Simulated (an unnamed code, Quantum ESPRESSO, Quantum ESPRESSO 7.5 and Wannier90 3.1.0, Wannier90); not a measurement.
# Ballistic channels from Wannier functions: straight chain of alternating Bi and Sb, spacing 2.82 Å

How many channels does the wire offer, and does a small Wannier basis get them right? The wire: straight chain of alternating Bi and Sb, spacing 2.82 Å.

Method: plane-wave DFT, PBE, GBRV ultrasoft pseudopotentials (cross-check by the unnamed code with PAW datasets), in Quantum ESPRESSO 7.5 and Wannier90 3.1.0.

## 1. Starting point

The cell holds 2 atoms: 1 Bi and 1 Sb. Its edges and angles: a = 8.000 Å, b = 8.000 Å, c = 5.645 Å, α = 90.0°, β = 90.0°, γ = 90.0°. Vacuum lies along a and b. The structure's axis is c.

## 2. Self-consistent run

The input, scf.in:

```
&control
  prefix = 'scf'
  outdir = './out'
  pseudo_dir = './pseudo'
  calculation = 'scf'
  tprnfor = .true.
/
&system
  ibrav = 0
  nat = 2
  ntyp = 2
  ecutwfc = 34
  ecutrho = 170
  occupations = 'smearing'
  smearing = 'mv'
  degauss = 0.005
/
&electrons
  conv_thr = 1e-07
  mixing_beta = 0.4
  electron_maxstep = 120
  mixing_mode = 'local-TF'
/
ATOMIC_SPECIES
  Bi  208.9804  bi_pbe_v1.uspp.F.UPF
  Sb  121.7600  sb_pbe_v1.4.uspp.F.UPF
CELL_PARAMETERS angstrom
  8.00000000000000 0.00000000000000 0.00000000000000
  0.00000000000000 8.00000000000000 0.00000000000000
  0.00000000000000 0.00000000000000 5.64460000000000
ATOMIC_POSITIONS crystal
  Bi  0.000000000000 0.000000000000 0.000000000000
  Sb  0.000000000000 0.000000000000 0.500000000000
K_POINTS automatic
  1 1 12 0 0 0
```

On the command line:

```bash
> OMP_NUM_THREADS=1 mpirun -n 2 pw.x -nk 1 -in scf.in > scf.out
```

Log:

```text
Program PWSCF v.7.5 starts
[citation notice left out]

     Parallel version (MPI & OpenMP), running on       2 processor cores
     Number of MPI processes:                 2
     Threads/MPI process:                     1

     MPI processes distributed on     1 nodes
[...]
Current dimensions of program PWSCF are:
     Max number of different atomic species (ntypx) = 10
     Max number of k-points (npk) =  40000
     Max angular momentum in pseudopotentials (lmaxx) =  4
     Message from routine setup:
     using ibrav=0 with symmetry is DISCOURAGED, use correct ibrav instead

     R & G space division:  proc/nbgrp/npool/nimage =       2
     Subspace diagonalization in iterative solution of the eigenvalue problem:
     a serial algorithm will be used

     Parallelization info
     --------------------
     sticks:   dense  smooth     PW     G-vecs:    dense   smooth      PW
     Min        1546    1234    336                45656    32636    4722
     Max        1547    1235    337                45657    32639    4723
     Sum        3093    2469    673                91313    65275    9445

     Using Slab Decomposition

     bravais-lattice index     =            0
     lattice parameter (alat)  =      15.1178  a.u.
     unit-cell volume          =    2437.8655 (a.u.)^3
     number of atoms/cell      =            2
     number of atomic types    =            2
     number of electrons       =        30.00
     number of Kohn-Sham states=           19
     kinetic-energy cutoff     =      34.0000  Ry
     charge density cutoff     =     170.0000  Ry
     scf convergence threshold =      1.0E-07
     mixing beta               =       0.4000
     number of iterations used =            8  local-TF  mixing
     Exchange-correlation=  SLA  PW   PBX  PBC
                           (   1   4   3   4   0   0   0)

     celldm(1)=  15.117809  celldm(2)=   0.000000  celldm(3)=   0.000000
     celldm(4)=   0.000000  celldm(5)=   0.000000  celldm(6)=   0.000000

     crystal axes: (cart. coord. in units of alat)
               a(1) = (   1.000000   0.000000   0.000000 )
               a(2) = (   0.000000   1.000000   0.000000 )
               a(3) = (   0.000000   0.000000   0.705575 )

     reciprocal axes: (cart. coord. in units 2 pi/alat)
               b(1) = (  1.000000  0.000000  0.000000 )
               b(2) = (  0.000000  1.000000  0.000000 )
               b(3) = (  0.000000  0.000000  1.417284 )

     PseudoPot. # 1 for Bi read from file:
     ./pseudo/bi_pbe_v1.uspp.F.UPF
     Pseudo is Ultrasoft + core correction, Zval = 15.0
     Generated by new atomic code, or converted to UPF format
     Using radial grid of  899 points,  6 beta functions with:
                l(1) =   0
                l(2) =   0
                l(3) =   1
                l(4) =   1
                l(5) =   2
                l(6) =   2
     Q(r) pseudized with  6 coefficients,  rinner =    1.000   1.000   1.000
                                                       1.000   1.000

     PseudoPot. # 2 for Sb read from file:
     ./pseudo/sb_pbe_v1.4.uspp.F.UPF
     Pseudo is Ultrasoft + core correction, Zval = 15.0
     Generated by new atomic code, or converted to UPF format
     Using radial grid of  891 points,  6 beta functions with:
                l(1) =   0
                l(2) =   0
                l(3) =   1
                l(4) =   1
                l(5) =   2
                l(6) =   2
     Q(r) pseudized with  8 coefficients,  rinner =    1.350   1.350   1.350
                                                       1.350   1.350

     atomic species   valence    mass     pseudopotential
     Bi               15.00   208.98040     Bi( 1.00)
     Sb               15.00   121.76000     Sb( 1.00)

     16 Sym. Ops., with inversion, found

   Cartesian axes

     site n.     atom                  positions (alat units)
         1        Bi     tau(   1) = (   0.0000000   0.0000000   0.0000000  )
         2        Sb     tau(   2) = (   0.0000000   0.0000000   0.3527875  )

     number of k points=     7  Marzari-Vanderbilt smearing, width (Ry)=  0.0050
                       cart. coord. in units 2pi/alat
        k(    1) = (   0.0000000   0.0000000   0.0000000), wk =   0.1666667
        k(    2) = (   0.0000000   0.0000000   0.1181070), wk =   0.3333333
        k(    3) = (   0.0000000   0.0000000   0.2362140), wk =   0.3333333
        k(    4) = (   0.0000000   0.0000000   0.3543209), wk =   0.3333333
        k(    5) = (   0.0000000   0.0000000   0.4724279), wk =   0.3333333
        k(    6) = (   0.0000000   0.0000000   0.5905349), wk =   0.3333333
        k(    7) = (   0.0000000   0.0000000  -0.7086419), wk =   0.1666667

     Dense  grid:    91313 G-vectors     FFT dimensions: (  64,  64,  45)

     Smooth grid:    65275 G-vectors     FFT dimensions: (  60,  60,  40)

     Estimated max dynamical RAM per process >     171.17 MB

     Estimated total dynamical RAM >     342.35 MB

     Check: negative core charge=   -0.000002

     Initial potential from superposition of free atoms

     starting charge      27.9999, renormalised to      30.0000

     negative rho (up, down):  4.031E-02 0.000E+00
     Starting wfcs are   18 randomized atomic wfcs +    1 random wfcs

     total cpu time spent up to now is        0.9 secs

     per-process dynamical memory:    40.1 Mb

     Self-consistent Calculation

     iteration #  1     ecut=    34.00 Ry     beta= 0.40
     Davidson diagonalization with overlap
     ethr =  1.00E-02,  avg # of iterations = 10.1

     negative rho (up, down):  1.006E-01 0.000E+00

     total cpu time spent up to now is        2.9 secs

     total energy              =    -370.54593539 Ry
     estimated scf accuracy    <       1.98960675 Ry

     iteration #  2     ecut=    34.00 Ry     beta= 0.40
[...]
negative rho (up, down):  3.110E-01 0.000E+00

[...]
total energy              =    -369.82961166 Ry
     estimated scf accuracy    <       1.19215344 Ry

     iteration #  3     ecut=    34.00 Ry     beta= 0.40
[...]
negative rho (up, down):  2.561E-01 0.000E+00

[...]
total energy              =    -370.06712394 Ry
     estimated scf accuracy    <       0.07114538 Ry

     iteration #  4     ecut=    34.00 Ry     beta= 0.40
[...]
negative rho (up, down):  1.982E-01 0.000E+00

[...]
total energy              =    -370.05526261 Ry
     estimated scf accuracy    <       0.03084974 Ry

     iteration #  5     ecut=    34.00 Ry     beta= 0.40
[...]
negative rho (up, down):  1.373E-01 0.000E+00

[...]
total energy              =    -370.05248563 Ry
     estimated scf accuracy    <       0.00809161 Ry

     iteration #  6     ecut=    34.00 Ry     beta= 0.40
[...]
negative rho (up, down):  5.234E-02 0.000E+00

[...]
total energy              =    -370.04964809 Ry
     estimated scf accuracy    <       0.00268279 Ry

     iteration #  7     ecut=    34.00 Ry     beta= 0.40
[...]
negative rho (up, down):  4.378E-02 0.000E+00

[...]
total energy              =    -370.04978375 Ry
     estimated scf accuracy    <       0.00015016 Ry

     iteration #  8     ecut=    34.00 Ry     beta= 0.40
[...]
negative rho (up, down):  3.904E-02 0.000E+00

[...]
total energy              =    -370.04970032 Ry
     estimated scf accuracy    <       0.00005803 Ry

     iteration #  9     ecut=    34.00 Ry     beta= 0.40
[...]
negative rho (up, down):  3.807E-02 0.000E+00

[...]
total energy              =    -370.04970935 Ry
     estimated scf accuracy    <       0.00000331 Ry

     iteration # 10     ecut=    34.00 Ry     beta= 0.40
[...]
negative rho (up, down):  3.805E-02 0.000E+00

[...]
total energy              =    -370.04970987 Ry
     estimated scf accuracy    <       0.00000039 Ry

     iteration # 11     ecut=    34.00 Ry     beta= 0.40
[...]
negative rho (up, down):  3.802E-02 0.000E+00

[...]
total energy              =    -370.04970990 Ry
     estimated scf accuracy    <       0.00000023 Ry

     iteration # 12     ecut=    34.00 Ry     beta= 0.40
[...]
negative rho (up, down):  3.802E-02 0.000E+00

[...]
End of self-consistent calculation

          k = 0.0000 0.0000 0.0000 (  8143 PWs)   bands (ev):

   -30.8860 -30.8179 -30.8179 -30.7784 -30.7780 -24.7533 -24.6758 -24.6758
   -24.6647 -24.6641 -13.2840  -8.8458  -5.9399  -3.6526  -3.6526  -0.2364
    -0.2363   1.0715   2.4756

          k = 0.0000 0.0000 0.1181 (  8119 PWs)   bands (ev):

   -30.8850 -30.8177 -30.8177 -30.7781 -30.7779 -24.7545 -24.6760 -24.6760
   -24.6647 -24.6640 -13.2572  -9.0676  -5.6291  -3.6163  -3.6163  -0.3587
    -0.3587   1.1036   2.5077

          k = 0.0000 0.0000 0.2362 (  8128 PWs)   bands (ev):

   -30.8828 -30.8175 -30.8175 -30.7784 -30.7779 -24.7578 -24.6766 -24.6766
   -24.6647 -24.6641 -13.1786  -9.5533  -4.8756  -3.5081  -3.5081  -0.6763
    -0.6763   1.1999   2.6038

          k = 0.0000 0.0000 0.3543 (  8152 PWs)   bands (ev):

   -30.8795 -30.8177 -30.8177 -30.7786 -30.7779 -24.7623 -24.6775 -24.6775
   -24.6647 -24.6641 -13.0544 -10.0854  -3.8935  -3.3297  -3.3297  -1.0975
    -1.0975   1.3604   2.7640

          k = 0.0000 0.0000 0.4724 (  8156 PWs)   bands (ev):

   -30.8765 -30.8173 -30.8173 -30.7786 -30.7780 -24.7668 -24.6784 -24.6784
   -24.6648 -24.6641 -12.9008 -10.5596  -3.0841  -3.0841  -2.7764  -1.5515
    -1.5515   1.5850   2.4853

          k = 0.0000 0.0000 0.5905 (  8180 PWs)   bands (ev):

   -30.8743 -30.8173 -30.8173 -30.7786 -30.7784 -24.7701 -24.6790 -24.6790
   -24.6648 -24.6641 -12.7560 -10.9048  -2.7758  -2.7758  -1.9964  -1.9964
    -1.5681   1.1089   1.8738

[...]
the Fermi energy is    -2.0131 ev

!    total energy              =    -370.04970997 Ry
     estimated scf accuracy    <          2.5E-09 Ry
     smearing contrib. (-TS)   =      -0.00051125 Ry
     internal energy E=F+TS    =    -370.04919872 Ry

     The total energy is F=E-TS. E is the sum of the following terms:
     one-electron contribution =    -402.51412969 Ry
     hartree contribution      =     205.79818071 Ry
     xc contribution           =    -108.43671183 Ry
     ewald contribution        =     -64.89653791 Ry

     convergence has been achieved in  12 iterations

     negative rho (up, down):  3.802E-02 0.000E+00

     Forces acting on atoms (cartesian axes, Ry/au):

     atom    1 type  1   force =     0.00000000    0.00000000    0.00000000
     atom    2 type  2   force =     0.00000000    0.00000000    0.00000000

     Total force =     0.000000     Total SCF correction =     0.000000

[...]
=------------------------------------------------------------------------------=
   JOB DONE.
=------------------------------------------------------------------------------=
```

Run time: 21 s. Hardware: 2 MPI ranks of Arm Neoverse V1, shared host; peak memory 0.43 GiB.

Numbers from this step:

```
free energy  : -5034.7828 eV
Fermi energy : -2.013 eV
```

The program's own clock; routines nest. Time by routine:

```tsv
routine	wall time (s)	calls
PWSCF	20.38	1
electrons	19.04	1
c_bands	8.13	12
cegterg	7.84	84
h_psi	6.33	405
fftw	6.24	9974
vloc_psi	5.7	405
sum_band	5.07	12
newd	3.64	13
mix_rho	2.09	12
ffts	1.18	1346
init_run	0.77	1
calbec	0.44	517
forces	0.4	1
```

The run needed 12 iterations to bring the estimated error under 1e-07 Ry.

## 3. Full uniform mesh without symmetry

Wannier90 needs the states on a whole uniform mesh, listed point by point, without symmetry.

nscf.in, as its differences from the input of step 2:

```diff
@@ -1,7 +1,6 @@
 &control
-  prefix = 'scf'
+  prefix = 'nscf'
   outdir = './out'
   pseudo_dir = './pseudo'
-  calculation = 'scf'
-  tprnfor = .true.
+  calculation = 'nscf'
 /
@@ -16,5 +15,8 @@
   degauss = 0.005
+  nosym = .true.
+  noinv = .true.
+  nbnd = 29
 /
 &electrons
-  conv_thr = 1e-07
+  conv_thr = 1e-09
   mixing_beta = 0.4
@@ -22,2 +24,3 @@
   mixing_mode = 'local-TF'
+  diago_full_acc = .true.
 /
@@ -33,3 +36,9 @@
   Sb  0.000000000000 0.000000000000 0.500000000000
-K_POINTS automatic
-  1 1 12 0 0 0
+K_POINTS crystal
+6
+  0.0000000000 0.0000000000 0.0000000000 0.1666666667
+  0.0000000000 0.0000000000 0.1666666667 0.1666666667
+  0.0000000000 0.0000000000 0.3333333333 0.1666666667
+  0.0000000000 0.0000000000 0.5000000000 0.1666666667
+  0.0000000000 0.0000000000 0.6666666667 0.1666666667
+  0.0000000000 0.0000000000 0.8333333333 0.1666666667
```

On the command line:

```bash
> cp -r out/scf.save out/nscf.save
> cp out/scf.xml out/nscf.xml
> OMP_NUM_THREADS=1 mpirun -n 2 pw.x -nk 1 -in nscf.in > nscf.out
```

Log:

```text
[banner, memory and clock lines left out]
Program PWSCF v.7.5 starts
[citation notice left out]

[...]
bravais-lattice index     =            0
     lattice parameter (alat)  =      15.1178  a.u.
     unit-cell volume          =    2437.8655 (a.u.)^3
     number of atoms/cell      =            2
     number of atomic types    =            2
     number of electrons       =        30.00
     number of Kohn-Sham states=           29
     kinetic-energy cutoff     =      34.0000  Ry
     charge density cutoff     =     170.0000  Ry
     Exchange-correlation=  SLA  PW   PBX  PBC
                           (   1   4   3   4   0   0   0)

[...]
PseudoPot. # 1 for Bi read from file:
     ./pseudo/bi_pbe_v1.uspp.F.UPF
     Pseudo is Ultrasoft + core correction, Zval = 15.0
     Generated by new atomic code, or converted to UPF format
     Using radial grid of  899 points,  6 beta functions with:
                l(1) =   0
                l(2) =   0
                l(3) =   1
                l(4) =   1
                l(5) =   2
                l(6) =   2
     Q(r) pseudized with  6 coefficients,  rinner =    1.000   1.000   1.000
                                                       1.000   1.000

     PseudoPot. # 2 for Sb read from file:
     ./pseudo/sb_pbe_v1.4.uspp.F.UPF
     Pseudo is Ultrasoft + core correction, Zval = 15.0
     Generated by new atomic code, or converted to UPF format
     Using radial grid of  891 points,  6 beta functions with:
                l(1) =   0
                l(2) =   0
                l(3) =   1
                l(4) =   1
                l(5) =   2
                l(6) =   2
     Q(r) pseudized with  8 coefficients,  rinner =    1.350   1.350   1.350
                                                       1.350   1.350

     atomic species   valence    mass     pseudopotential
     Bi               15.00   208.98040     Bi( 1.00)
     Sb               15.00   121.76000     Sb( 1.00)

     No symmetry found

[...]
number of k points=     6  Marzari-Vanderbilt smearing, width (Ry)=  0.0050
[...]
Dense  grid:    91313 G-vectors     FFT dimensions: (  64,  64,  45)

     Smooth grid:    65275 G-vectors     FFT dimensions: (  60,  60,  40)

     Check: negative core charge=   -0.000002

     The potential is recalculated from file :
     ./out/nscf.save/charge-density

     negative rho (up, down):  3.802E-02 0.000E+00
     Starting wfcs are   18 randomized atomic wfcs +   11 random wfcs

     Band Structure Calculation
     Davidson diagonalization with overlap

     ethr =  3.33E-12,  avg # of iterations = 68.8

     End of band structure calculation

          k = 0.0000 0.0000 0.0000 (  8143 PWs)   bands (ev):

   -30.8856 -30.8175 -30.8175 -30.7780 -30.7776 -24.7527 -24.6752 -24.6752
   -24.6642 -24.6635 -13.2838  -8.8456  -5.9397  -3.6525  -3.6525  -0.2362
    -0.2362   1.0716   2.4757   3.5747   4.0418   4.0418   4.1633   4.1633
     4.4609   5.6521   5.7786   6.6580   6.6580

          k = 0.0000 0.0000 0.2362 (  8128 PWs)   bands (ev):

   -30.8823 -30.8171 -30.8171 -30.7780 -30.7775 -24.7572 -24.6760 -24.6760
   -24.6642 -24.6635 -13.1784  -9.5530  -4.8754  -3.5080  -3.5080  -0.6762
    -0.6762   1.2000   2.6039   3.6994   4.1697   4.1697   4.2946   4.5878
     4.7846   4.7846   5.1997   5.6777   6.7003

[...]
the Fermi energy is    -2.3738 ev
     (compare with:    -2.0131 eV, computed in scf)

[...]
```

It took 13 s on 2 MPI ranks; peak memory 0.18 GiB; 26 s of CPU time.

Numbers from this step:

* Fermi energy: -2.374 eV

The program's own clock; routines nest. Time by routine:

```tsv
routine	wall time (s)	calls
PWSCF	12.42	1
electrons	11.75	1
c_bands	11.74	1
cegterg	11.41	25
h_psi	7.97	444
vloc_psi	7.23	444
fftw	6.67	10562
init_run	0.5	1
h_psi:calbec	0.36	444
calbec	0.36	444
cdiaghg	0.35	419
add_vuspsi	0.35	444
s_psi	0.34	444
newd	0.28	1
```

[end of part 1 of 5]

[Logs are printed without paths, hosts, clocks, repeated set-up lines and the standing remarks that a program may print on its own settings, such as how far it seeks lower states.]

[Hosts, paths, dates, database ids (printed as entryN), source tags and the programs' standing remarks are cut or masked in the printed files.]

[Maps of the electrostatic potential energy from the unnamed code leave out the sawtooth potential of an applied field or a dipole correction, so their vacuum need not be flat; planar profiles and work functions include it.]
